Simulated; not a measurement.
## 1T-SiS2 bilayer, AA: gap against displacement field D/eps0, fitted and tested on a withheld row

System: 1T-SiS2 bilayer, AA, 4 S and 2 Si in the cell. Cell as run: a = 3.270, b = 3.270, c = 45.017 Å, angles 90.0, 90.0, 120.0°, 6 atoms. From the study “The 1T-SiS2 bilayer (AA) between two gates”.

Method: plane-wave DFT, PBE-D3(BJ), built-in PAW; response to a displacement field between two gates. The program's warnings: xc potential rough in thin density.

The smaller of the gaps on the path and on the k-mesh, counted as 0 under 0.03 eV.

The table, with one value held back:

```tsv
displacement field D/eps0 (V/nm)	gap (eV)
0	1.3637
0.54285	?
1.0857	1.2752
2.1714	1.1562
4.3428	0.9151
```

**Question.** Fit the rows given and predict the gap at displacement field D/eps0 = 0.54285 V/nm.

**Law.** A field shifts band edges to first order where they sit on different layers and to second order through mixing, so the gap is fitted as a parabola in the field. In symbols, E_g = c0 + c1 D + c2 D², with gap in eV.

**Fit.** Least squares on 4 rows gives c0 = 1.36611, c1 = -0.084863 and c2 = -0.0044153.

```tsv
displacement field D/eps0 (V/nm)	computed	fit	computed − fit
0	1.3637	1.36611	-0.00241
1.0857	1.2752	1.26877	0.00643
2.1714	1.1562	1.16102	-0.00482
4.3428	0.9151	0.91429	0.00081
```

The linear term is -0.0849 eV per V/nm and the quadratic one -0.00442 eV per (V/nm)².

**Prediction.** At displacement field D/eps0 = 0.54285 V/nm the law predicts 1.31874 eV. The computed value is 1.3307 eV, 0.01196 above the prediction (0.9 % of it). The row lies between fitted rows, so this is an interpolation.

Measured cost of this study's runs, whether or not they are used above (PBE-D3(BJ), SiS2, 6 atoms, k-mesh 24×24×1, cutoff 420 eV), all on 2 threads of Arm Neoverse N1, shared host:

| run | runs | wall time |
| --- | --- | --- |
| SCF, bands and DOS | 3 | 100 s to 2 min each |
| SCF and bands | 2 | 1.7 min each |

[Logs are printed without paths, hosts, clocks, repeated set-up lines and the standing remarks that a program may print on its own settings, such as how far it seeks lower states.]

[Hosts, paths, dates, database ids (printed as entryN), source tags and the programs' standing remarks are cut or masked in the printed files.]

[Maps of the electrostatic potential energy from the program leave out the sawtooth potential of an applied field or a dipole correction, so their vacuum need not be flat; planar profiles and work functions include it.]
